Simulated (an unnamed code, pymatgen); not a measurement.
**Powder pattern of InGaAg₂W₂S₂**

Space group C2 (no. 5), a = 8.1067 Å, b = 13.5276 Å, c = 3.2174 Å, β = 113.31°.

```
site  atom       x       y       z
  4c     W  0.1697  0.8579  0.6697
  2b    In     1/2  0.9289     1/2
  2b    Ag     1/2  0.5441     1/2
  2a    Ag     1/2  0.7447       0
  2a    Ga       0  0.7328       0
  4c     S  0.2093  0.6713  0.7089
```

A made-up structure: cell and coordinates come from a PBE relaxation of a made-up starting structure.

Give the powder pattern for neutrons of λ = 1.622 Å (absorption by In left out), 2θ from 0° to 35° (lines of intensity 1 or more; isotropic B of 0.81 Å² (W), 0.71 Å² (In), 0.82 Å² (Ag), 0.93 Å² (Ga) and 0.94 Å² (S)).

| 2θ (°) | d (Å) | I | hkl |
| --- | --- | --- | --- |
| 13.773 | 6.7638 | 99.5 | 020 |
| 14.285 | 6.5224 | 33.5 | 110 |
| 24.277 | 3.8569 | 31.1 | 130 |
| 25.168 | 3.7224 | 42.3 | 200 |
| 27.750 | 3.3819 | 4.8 | 040 |
| 28.799 | 3.2612 | 4.0 | 220 |
| 30.034 | 3.1300 | 34.4 | 1 1 -1 |
| 31.862 | 2.9547 | 1.4 | 001 |
| 31.891 | 2.9520 | 1.3 | 2 0 -1 |
| 34.858 | 2.7076 | 100.0 | 021 |
| 34.885 | 2.7056 | 100.0 | 2 2 -1 |

The strongest lines are 2 2 -1 at 34.88°, 021 at 34.86° and 020 at 13.77°. Calculated with pymatgen: kinematic powder neutron diffraction, constant wavelength, bound coherent scattering lengths of natural elements, Lorentz factor 1/(sin² θ cos θ), nuclear scattering alone.

Measured cost of the runs behind these results (InGaAg2W2S2), all on 4 threads of Arm Neoverse N1, shared host:

| program | run | level | atoms | k-mesh | cutoff | wall time |
| --- | --- | --- | --- | --- | --- | --- |
| pymatgen | neutron powder pattern | – | – | – | – | 1.8 s |
| unnamed code | cell relaxation | PBE | 8 | 5×5×7 | 420 eV | 18 min |

[Logs are printed without paths, hosts, clocks, repeated set-up lines and the standing remarks that a program may print on its own settings, such as how far it seeks lower states.]

[A formula made up here can match a known compound.]
